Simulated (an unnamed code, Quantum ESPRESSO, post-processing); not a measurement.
# 1T-IrO2, 1 layer in an electric field, part 5 of 5

How does 1T-IrO2, 1 layer respond to a gate-like field without added charge?

Quantum ESPRESSO 7.5; plane-wave DFT, PBE, GBRV ultrasoft pseudopotentials; geometry and cross-check by the unnamed code with PAW datasets.

So far. Step 13 (Bands along a path: field 0.4 V/Å): Upper empty bands that drop with the field can be states of the vacuum, held by the sawtooth; they depend on the cell's width. Step 14 (Valence density): The density integrates to 27.000 electrons, as the 27 of the input ask.

## Step 16: Charge moved by a field of 0.2 V/Å

This step gave:

```
largest charge moved across a plane : 0.001070 e/Å²
dipole step                         : -0.5853 eV
```

Planar mean against z:

z (Å), planar mean (e/Å³) and a bar from the least value:
```
      4.0    0.00000 ###############
      4.5    0.00000 ###############
      5.0    0.00000 ###############
      5.5    0.00000 ###############
      6.0    0.00001 ###############
      6.5    0.00004 ################
      7.0    0.00014 ##################
      7.5    0.00039 #######################
      8.0    0.00076 ##############################
      8.5    0.00045 ########################
      9.0    0.00034 ######################
      9.5    0.00003 ################
     10.0   -0.00015 ############
     10.5   -0.00036 ########
     11.0   -0.00078 
     11.5   -0.00051 #####
     12.0   -0.00019 ############
     12.5   -0.00006 ##############
     13.0   -0.00002 ###############
     13.5    0.00000 ###############
     14.0    0.00000 ###############
     14.5    0.00000 ###############
     15.0    0.00000 ###############
```

Running integral, electrons below z against z:

```tsv
z (Å)	running integral, electrons below z (e/Å²)
4	3.0e-8
5	3.9e-7
6	5.3e-6
7	6.4e-5
8	5.1e-4
9	0.00102
10	0.00104
11	5.5e-4
12	6.9e-5
13	5.2e-6
14	3.4e-7
15	2.2e-8
```

## Step 17: Polarisability from the dipole between 0 and 0.1 V/A

This step gave:

* change of slope in the vacuum: 0.10000 eV/Å
* polarisability a cell: 1.997 Å³
* sheet polarisability 4πα/A: 2.925 Å

Table of change of the potential energy, second field less first by z:

```tsv
z (Å)	change of the potential energy, second field less first (eV)
0.0	-0.406
0.5	-0.762
1.0	-0.712
1.5	-0.662
2.0	-0.612
2.5	-0.562
3.0	-0.512
3.5	-0.462
4.0	-0.412
4.5	-0.362
5.0	-0.312
5.5	-0.262
6.0	-0.212
6.5	-0.162
7.0	-0.114
7.5	-0.0684
8.0	-0.0322
8.5	-0.0118
9.0	-0.00280
9.5	-2.6e-4
10.0	0.00156
10.5	0.00771
11.0	0.0237
11.5	0.0553
12.0	0.0986
12.5	0.147
13.0	0.196
13.5	0.246
14.0	0.296
14.5	0.346
15.0	0.396
15.5	0.446
16.0	0.496
16.5	0.546
17.0	0.596
17.5	0.646
18.0	0.696
18.5	0.746
19.0	-0.0812
```

## Step 18: Dipole against field

Table of dipole along the normal, dipole moment by applied field:

```tsv
applied field (V/Å)	dipole along the normal, dipole moment (e·Å)
0.000	2.1e-5
0.100	0.0139
0.200	0.0278
0.400	0.0555
```

## Step 19: Cross-check with the unnamed code: field 0.1 V/Å

As a check, the same structure is run in the unnamed code.

Level of this step: plane-wave DFT, PBE, unnamed-code PAW (unnamed code).

Contents of input.yaml:

```yaml
crystal:
  lattice:
    - [3.1471816023, 0.0, 0.0]
    - [-1.5735908011, 2.7255392179, 0.0]
    - [0.0, 0.0, 19.1608367224]
  atoms:
    - { symbol: O, position: [0.6666666667, 0.3333333333, 0.4534173897] }
    - { symbol: Ir, position: [0.0, 0.0, 0.5000000168] }
    - { symbol: O, position: [0.3333333333, 0.6666666667, 0.5465825935] }
kpoints:
  mp_grid: { grid: [12, 12, 1] }
hamiltonian:
  xc: pbe
scf:
  occupations: { method: fermi_dirac, width: 0.054 }
  convergence: { dr2_threshold: 1.0e-09 }
efield:
  axis: 3
  dipole_correction: true
  ramp_position: 0.97
  ramp_width: 0.04
  amplitude: 0.1
output:
  write_potential: true
  write_density: true
  volumetric_format: npy
```

Run with:

```
> dft run input.yaml --threads 4 --pin off --max-ram 8192MiB --backend cpu --events-out ev --progress --plain --runs-dir out
```

Numbers of over 12 decimals in the logs are rounded to 6 here.

What it wrote:

```text
[...]
Crystal: 3 atoms, lattice volume = 164.357 Å³
Basis set: ecut = 420 eV, 3197 PW (Γ)
Bands: 19, of which v1, the nominal top of the filled ones, is band 15 counted from 1 (14 counted from 0)
Symmetry: 6 space group operations
k-points: 19 of 144 (time reversal used)
[...]
SCF iter   1: F=—  HF=-13068.570793 eV  |F-HF|=—  |Δ(HF+E_count)|=         —  Δρ=7.58e-2  dr2=8.01e0  ethr=3.10e-3  p=0.016 e·Å  D=1.81e-2 V/Å  ΔV_dip=-0.35 eV  dr2_dipole=3.36e-5  V_vac-E_F(+/−)=7.41/6.07 eV  ⟨swp⟩=7.3  Hψ=1952  notcnv=0
[...]
SCF iter  10: F=-13066.913267 eV  HF=-13066.913267 eV  |F-HF|=3.57e-10  |Δ(HF+E_count)|=   5.97e-9  Δρ=3.99e-7  dr2=1.83e-10  ethr=3.45e-12  p=0.014 e·Å  D=1.53e-2 V/Å  ΔV_dip=-0.29 eV  dr2_dipole=8.60e-13  V_vac-E_F(+/−)=7.01/5.62 eV  ⟨swp⟩=5.9  Hψ=1191  notcnv=0
SCF 1 converged in 10 iterations: F = -13066.913267 eV  dr2 = 1.83e-10
[...]
WARN: The output density's exchange-correlation potential varies sharply where the density is thin. Do not read a vacuum level from v_tot or v_xc, or from such a field of the output density. On a cell that repeats whose density bears no net charge and no dipole along the vacuum's axis use v_es (v_loc + v_h of the components); under efield.dipole_correction with no amplitude use v_es + v_field, which holds any externa [...]
SCF converged after 10 iterations
Free energy (F): -13066.913267 eV
[...]
Internal energy: -13066.884426 eV  (E = F + TS)
E sigma→0 (E₀):  -13066.898846 eV
Entropy (-TS):   -0.028841 eV (-9.614 meV/atom)
Fermi energy:    -2.376644 eV
Dipole field:    D = 0.015266 V/Å  (p = 0.013866 e·Å, saw-weighted, corrected)
Work function:   not extracted (applied field tilts the vacuum); planar V_es + V_field profile in the machine report
[...]
--- Band table (eV; the first three rows and the last of 19) ---
  k-point 0: bands = [... 11 lower, -5.2979, -4.3027, -4.3027, -1.8926, 2.0118, 2.0118, 2.2726, 3.3628]
  k-point 1: bands = [... 11 lower, -5.3024, -3.9540, -3.9439, -1.8572, 1.6736, 1.9258, 2.4968, 3.5408]
  k-point 2: bands = [... 11 lower, -5.1685, -3.5151, -3.4417, -1.8868, 0.9984, 1.7228, 3.1262, 3.9835]
  k-point 18: bands = [... 11 lower, -5.9313, -4.1021, -2.4254, -2.4195, 0.5380, 0.5400, 8.0007, 8.1397]
```

Wall time 1.8 s (4 threads of Arm Neoverse V2, shared host); peak memory 0.4 GiB; 6.4 s of CPU time.

Numbers from this step:

```
free energy             : -13066.9133 eV
energy at zero smearing : -13066.8988 eV
smearing term TS        : 0.02884 eV
Fermi energy            : -2.377 eV
dipole along the normal : 0.01387 e·Å
```

At 0.1 V/Å the unnamed code's dipole is 0.0139 e Å against 0.0139 from pw.x.

## Step 20: Cross-check with the unnamed code: field -0.1 V/Å

input.yaml, as its differences from the input of step 19:

```diff
@@ -21,3 +21,3 @@
   ramp_width: 0.04
-  amplitude: 0.1
+  amplitude: -0.1
 output:
```

What it wrote:

```text
[...]
Crystal: 3 atoms, lattice volume = 164.357 Å³
Basis set: ecut = 420 eV, 3197 PW (Γ)
Bands: 19, of which v1, the nominal top of the filled ones, is band 15 counted from 1 (14 counted from 0)
Symmetry: 6 space group operations
k-points: 19 of 144 (time reversal used)
[...]
--- Band table (eV; the first three rows and the last of 19) ---
  k-point 0: bands = [... 11 lower, -5.3303, -4.3352, -4.3352, -1.9251, 1.9793, 1.9793, 2.2402, 3.3354]
  k-point 1: bands = [... 11 lower, -5.3349, -3.9864, -3.9764, -1.8897, 1.6412, 1.8933, 2.4644, 3.5146]
  k-point 2: bands = [... 11 lower, -5.2010, -3.5476, -3.4741, -1.9193, 0.9659, 1.6903, 3.0940, 3.9572]
  k-point 18: bands = [... 11 lower, -5.9638, -4.1345, -2.4579, -2.4520, 0.5055, 0.5075, 7.9682, 8.1072]
[key lines of the parts left out:]
SCF converged after 11 iterations
Free energy (F): -13066.913266 eV
Fermi energy:    -2.409118 eV
Dipole field:    D = -0.015249 V/Å  (p = -0.013850 e·Å, saw-weighted, corrected)
```

Run time: 1.8 s. Hardware: 4 threads; peak memory 0.4 GiB; 6.6 s of CPU time.

Read from the output:

```
Fermi energy            : -2.409 eV
dipole along the normal : -0.01385 e·Å
```

## Step 21: Dipole against field, the unnamed code

Dipole along the normal, dipole moment against applied field:

```tsv
applied field (V/Å)	dipole along the normal, dipole moment (e·Å)
-0.1000	-0.0139
0.0000	4.4e-6
0.1000	0.0139
```

## Step 22: Ground state, with degauss = 0.03

How much does a setting matter? One run is repeated with a change.

Level of this step: plane-wave DFT, PBE, GBRV ultrasoft pseudopotentials (Quantum ESPRESSO 7.5).

Contents of f1.w0.in:

```
&control
  prefix = 'f1.w0'
  outdir = './out'
  pseudo_dir = './pseudo'
  calculation = 'scf'
  tprnfor = .true.
  tefield = .true.
  dipfield = .true.
/
&system
  ibrav = 0
  nat = 3
  ntyp = 2
  ecutwfc = 40
  ecutrho = 200
  occupations = 'smearing'
  smearing = 'fd'
  degauss = 0.03
  edir = 3
  emaxpos = 0.97
  eopreg = 0.04
  eamp = 0.00194469
/
&electrons
  conv_thr = 1e-09
  mixing_beta = 0.4
  electron_maxstep = 120
  mixing_mode = 'plain'
/
ATOMIC_SPECIES
  O   15.9990  o_pbe_v1.2.uspp.F.UPF
  Ir  192.2170  ir_pbe_v1.2.uspp.F.UPF
CELL_PARAMETERS angstrom
  3.14718160227111 0.00000000000000 -0.00000000000000
  -1.57359080113556 2.72553921788980 -0.00000000000000
  -0.00000000000000 -0.00000000000000 19.16083672240000
ATOMIC_POSITIONS crystal
  O   0.666666666667 0.333333333333 0.453417389723
  Ir  -0.000000000000 -0.000000000000 0.500000016795
  O   0.333333333333 0.666666666667 0.546582593483
K_POINTS automatic
  12 12 1 0 0 0
```

Run with:

```
> OMP_NUM_THREADS=1 mpirun -n 4 pw.x -nk 4 -in f1.w0.in > f1.w0.out
```

What it wrote:

```text
[banner, memory and clock lines left out]
Program PWSCF v.7.5 starts
[citation notice left out]

[...]
bravais-lattice index     =            0
     lattice parameter (alat)  =       5.9473  a.u.
     unit-cell volume          =    1109.1373 (a.u.)^3
     number of atoms/cell      =            3
     number of atomic types    =            2
     number of electrons       =        27.00
     number of Kohn-Sham states=           18
     kinetic-energy cutoff     =      40.0000  Ry
     charge density cutoff     =     200.0000  Ry
     scf convergence threshold =      1.0E-09
     mixing beta               =       0.4000
     number of iterations used =            8  plain     mixing
     Exchange-correlation= SLA  PW   PBE  PBE
                           (   1   4   3   4   0   0   0)

[...]
PseudoPot. # 1 for O  read from file:
     ./pseudo/o_pbe_v1.2.uspp.F.UPF
     Pseudo is Ultrasoft + core correction, Zval =  6.0
     Generated by new atomic code, or converted to UPF format
     Using radial grid of  737 points,  5 beta functions with:
                l(1) =   0
                l(2) =   0
                l(3) =   1
                l(4) =   1
                l(5) =   2
     Q(r) pseudized with  8 coefficients,  rinner =    0.900   0.900   0.900
                                                       0.900   0.900

     PseudoPot. # 2 for Ir read from file:
     ./pseudo/ir_pbe_v1.2.uspp.F.UPF
     Pseudo is Ultrasoft + core correction, Zval = 15.0
     Generated by new atomic code, or converted to UPF format
     Using radial grid of  983 points,  7 beta functions with:
                l(1) =   0
                l(2) =   0
                l(3) =   1
                l(4) =   1
                l(5) =   1
                l(6) =   2
                l(7) =   2
     Q(r) pseudized with  8 coefficients,  rinner =    1.400   1.400   1.400
                                                       1.400   1.400

     atomic species   valence    mass     pseudopotential
     O                 6.00    15.99900     O ( 1.00)
     Ir               15.00   192.21700     Ir( 1.00)

     No symmetry found

[...]
number of k points=    74  Fermi-Dirac smearing, width (Ry)=  0.0300
[...]
Dense  grid:    53149 G-vectors     FFT dimensions: (  27,  27, 180)

     Smooth grid:    37735 G-vectors     FFT dimensions: (  24,  24, 150)

     Initial potential from superposition of free atoms

     starting charge      26.5000, renormalised to      27.0000

     negative rho (up, down):  3.696E-01 0.000E+00

     Adding external electric field

     Computed dipole along edir(3) :
        Dipole               -0.0000 Ry au,         -0.0000 Debye
        Dipole field         -0.0000 Ry au,

        E field amplitude [Ha a.u.]:  1.9447E-03
        Potential amp.        0.1352 Ry
        Total length         34.7604 bohr

     Starting wfcs are   20 randomized atomic wfcs

     Self-consistent Calculation

     iteration #  1     ecut=    40.00 Ry     beta= 0.40
     Davidson diagonalization with overlap
     ethr =  1.00E-02,  avg # of iterations =  5.8

     negative rho (up, down):  3.229E-01 0.000E+00

     Adding external electric field

     Computed dipole along edir(3) :
        Dipole                0.1930 Ry au,          0.4905 Debye
        Dipole field          0.0022 Ry au,

        E field amplitude [Ha a.u.]:  1.9447E-03
        Potential amp.       -0.0168 Ry
        Total length         34.7604 bohr

     total energy              =    -245.36914114 Ry
     estimated scf accuracy    <       2.57046526 Ry

     iteration #  2     ecut=    40.00 Ry     beta= 0.40
[...]
negative rho (up, down):  3.294E-01 0.000E+00

[...]
Dipole               -0.0005 Ry au,         -0.0012 Debye
[...]
E field amplitude [Ha a.u.]:  1.9447E-03
[...]
total energy              =    -245.98184311 Ry
     estimated scf accuracy    <       1.45592715 Ry

     iteration #  3     ecut=    40.00 Ry     beta= 0.40
[...]
negative rho (up, down):  3.258E-01 0.000E+00

[...]
Dipole                0.1042 Ry au,          0.2648 Debye
[...]
E field amplitude [Ha a.u.]:  1.9447E-03
[...]
total energy              =    -246.23573026 Ry
     estimated scf accuracy    <       0.10100484 Ry

     iteration #  4     ecut=    40.00 Ry     beta= 0.40
[...]
negative rho (up, down):  3.168E-01 0.000E+00

[...]
Dipole                0.0422 Ry au,          0.1074 Debye
[...]
E field amplitude [Ha a.u.]:  1.9447E-03
[...]
total energy              =    -246.24180107 Ry
     estimated scf accuracy    <       0.02469158 Ry

     iteration #  5     ecut=    40.00 Ry     beta= 0.40
[...]
negative rho (up, down):  3.142E-01 0.000E+00

[...]
Dipole                0.0358 Ry au,          0.0910 Debye
[...]
E field amplitude [Ha a.u.]:  1.9447E-03
[...]
total energy              =    -246.24508972 Ry
     estimated scf accuracy    <       0.00245612 Ry

     iteration #  6     ecut=    40.00 Ry     beta= 0.40
[...]
negative rho (up, down):  3.140E-01 0.000E+00

[...]
Dipole                0.0254 Ry au,          0.0646 Debye
[...]
E field amplitude [Ha a.u.]:  1.9447E-03
[...]
total energy              =    -246.24515183 Ry
     estimated scf accuracy    <       0.00035662 Ry

[...]
iteration #  9     ecut=    40.00 Ry     beta= 0.40
[...]
negative rho (up, down):  3.143E-01 0.000E+00

[...]
Dipole                0.0261 Ry au,          0.0663 Debye
[...]
E field amplitude [Ha a.u.]:  1.9447E-03
[...]
total energy              =    -246.24523689 Ry
     estimated scf accuracy    <       0.00000042 Ry

     iteration # 10     ecut=    40.00 Ry     beta= 0.40
[...]
negative rho (up, down):  3.144E-01 0.000E+00

[...]
Dipole                0.0261 Ry au,          0.0662 Debye
[...]
E field amplitude [Ha a.u.]:  1.9447E-03
[...]
total energy              =    -246.24523693 Ry
     estimated scf accuracy    <       0.00000003 Ry

     iteration # 11     ecut=    40.00 Ry     beta= 0.40
[...]
negative rho (up, down):  3.144E-01 0.000E+00

[...]
Dipole                0.0261 Ry au,          0.0663 Debye
[...]
E field amplitude [Ha a.u.]:  1.9447E-03
[...]
total energy              =    -246.24523694 Ry
     estimated scf accuracy    <          3.8E-09 Ry

     iteration # 12     ecut=    40.00 Ry     beta= 0.40
[...]
negative rho (up, down):  3.144E-01 0.000E+00

[...]
Dipole                0.0260 Ry au,          0.0662 Debye
[...]
E field amplitude [Ha a.u.]:  1.9447E-03
[...]
End of self-consistent calculation

          k = 0.0000 0.0000 0.0000 (  4675 PWs)   bands (ev):

   -52.1566 -52.1566 -51.8783 -22.8543 -20.5210 -10.3301 -10.3301  -8.9148
    -5.4536  -5.3884  -5.3884  -4.4755  -4.4755  -1.9758   1.8562   1.8562
     2.1872   3.1295

          k = 0.0000 0.0962 0.0000 (  4669 PWs)   bands (ev):

   -52.1674 -52.1590 -51.8767 -22.7649 -20.5881 -10.2361 -10.2358  -8.8385
    -5.9998  -5.7434  -5.3877  -4.1125  -4.0981  -1.9455   1.5237   1.7699
     2.4107   3.2919

[...]
the Fermi energy is    -2.2587 ev

!    total energy              =    -246.24523694 Ry
     estimated scf accuracy    <          3.2E-10 Ry
     smearing contrib. (-TS)   =      -0.06391836 Ry
     internal energy E=F+TS    =    -246.18131859 Ry

     The total energy is F=E-TS. E is the sum of the following terms:
     one-electron contribution =   -1385.94459254 Ry
     hartree contribution      =     696.11250308 Ry
     xc contribution           =     -64.77073544 Ry
     ewald contribution        =     508.42159990 Ry
     electric field correction =      -0.00009360 Ry

     convergence has been achieved in  12 iterations

     negative rho (up, down):  3.144E-01 0.000E+00

     Forces acting on atoms (cartesian axes, Ry/au):

     atom    1 type  1   force =     0.00000005    0.00000001   -0.01134266
     atom    2 type  2   force =    -0.00000004   -0.00000001    0.00166779
     atom    3 type  1   force =    -0.00000001   -0.00000000    0.00967487

     Total force =     0.015001     Total SCF correction =     0.000127

[...]
```

The changed values were drawn from a wide range, not chosen for quality; the comparison shows what they did here together.

Beside the run it was changed from:

```tsv
quantity	this run	unchanged run	difference
dipole along the normal (e·Å)	0.01378	0.01389	-1.0e-4
free energy (eV)	-3350.337	-3349.825	-0.51
SCF iterations	12	7
```

The free energy moves by -1.7e+02 meV an atom.

This run starts from superposed atoms, the unchanged one from a saved density, so their iteration counts don't compare.

The free energy holds the smearing's entropy term, so it moves with degauss by construction.

The physical values in this table move by up to 0.75 %.

## Step 23: Self-consistent run, with ISMEAR = 400

Another try, with an input changed as a hurried user might.

Contents of f1.bad.in:

```
&control
  prefix = 'f1.bad'
  outdir = './out'
  pseudo_dir = './pseudo'
  calculation = 'scf'
  tprnfor = .true.
  tefield = .true.
  dipfield = .true.
/
&system
  ibrav = 0
  nat = 3
  ntyp = 2
  ecutwfc = 40
  ecutrho = 200
  occupations = 'smearing'
  smearing = 'fd'
  degauss = 0.004
  edir = 3
  emaxpos = 0.97
  eopreg = 0.04
  eamp = 0.00194469
  ISMEAR = 400
/
&electrons
  conv_thr = 1e-09
  mixing_beta = 0.4
  electron_maxstep = 75
  mixing_mode = 'plain'
/
ATOMIC_SPECIES
  O   15.9990  o_pbe_v1.2.uspp.F.UPF
  Ir  192.2170  ir_pbe_v1.2.uspp.F.UPF
CELL_PARAMETERS angstrom
  3.14718160227111 0.00000000000000 -0.00000000000000
  -1.57359080113556 2.72553921788980 -0.00000000000000
  -0.00000000000000 -0.00000000000000 19.16083672240000
ATOMIC_POSITIONS crystal
  O   0.666666666667 0.333333333333 0.453417389723
  Ir  -0.000000000000 -0.000000000000 0.500000016795
  O   0.333333333333 0.666666666667 0.546582593483
K_POINTS automatic
  12 12 1 0 0 0
```

Run with:

```
> OMP_NUM_THREADS=1 mpirun -n 4 pw.x -nk 4 -in f1.bad.in > f1.bad.out
```

What it wrote:

```text
[banner, memory and clock lines left out]
Program PWSCF v.7.5 starts

          URL

 %%%%%%%%%%%%%%%%%%%%%%%%%%%%%%%%%%%%%%%%%%%%%%%%%%%%%%%%%%%%%%%%%%%%%%%%%%%%%%
     Error in routine  read_namelists (1):
      bad line in namelist &system: "  ISMEAR = 400" (error could be in the previous line)
 %%%%%%%%%%%%%%%%%%%%%%%%%%%%%%%%%%%%%%%%%%%%%%%%%%%%%%%%%%%%%%%%%%%%%%%%%%%%%%

     stopping ...
[the rest left out]
```

The input was rejected at the start.

The program's message: “Error in routine  read_namelists (1): bad line in namelist &system: "  ISMEAR = 400" (error could be in the previous line)”

The change that led to it: system.ISMEAR = 400.

The message: “read_namelists (1): bad line in namelist &system: " ISMEAR = 400" (error could be in the previous line)”. The key belongs to another program and has no place in any namelist here; the line has to go.

## Step 24: By hand

α = Δp/E = (0.01389 − (0.00002)) e Å / 0.1 V/Å = 0.1387 e Å²/V; times e/(4πε₀) = 14.40 V Å this is 1.997 Å³. With A = 8.578 Å², 4πα/A = 2.925 Å.

## Step 25: Results

- polarisability along the normal, a cell: 2.00 Å³
- sheet polarisability 4πα/A: 2.93 Å
- dipole without a field: 0 e·Å

The sheet answers a field with a polarisability of 2.00 Å³ a cell, or 4πα/A = 2.93 Å (PBE, GBRV ultrasoft). In pw.x the dipole follows the field linearly over the range tried. A perfect conductor 2.93 Å thick would screen alike; the outer atoms lie 1.79 Å apart. At 0.1 V/Å the sheet takes 0.293 eV off the potential drop. Quantum ESPRESSO and the unnamed code give 1.997 and 1.995 Å³ for the polarisability (pw.x from 0 and 0.1 V/Å, the unnamed code from ±0.1 V/Å), which agree. The ions stay at their zero-field places, so this is the electrons' response alone. Without a field the sheet has no gap. Spin-orbit coupling is left out; depending on the atoms that carry the levels of interest, it can split and shift them by tenths of an eV to an eV or more. The runs have no spin polarisation although the electron count is odd.

[Logs are printed without paths, hosts, clocks, repeated set-up lines and the standing remarks that a program may print on its own settings, such as how far it seeks lower states.]

[Hosts, paths, dates, database ids (printed as entryN), source tags and the programs' standing remarks are cut or masked in the printed files.]

[Maps of the electrostatic potential energy from the unnamed code leave out the sawtooth potential of an applied field or a dipole correction, so their vacuum need not be flat; planar profiles and work functions include it.]
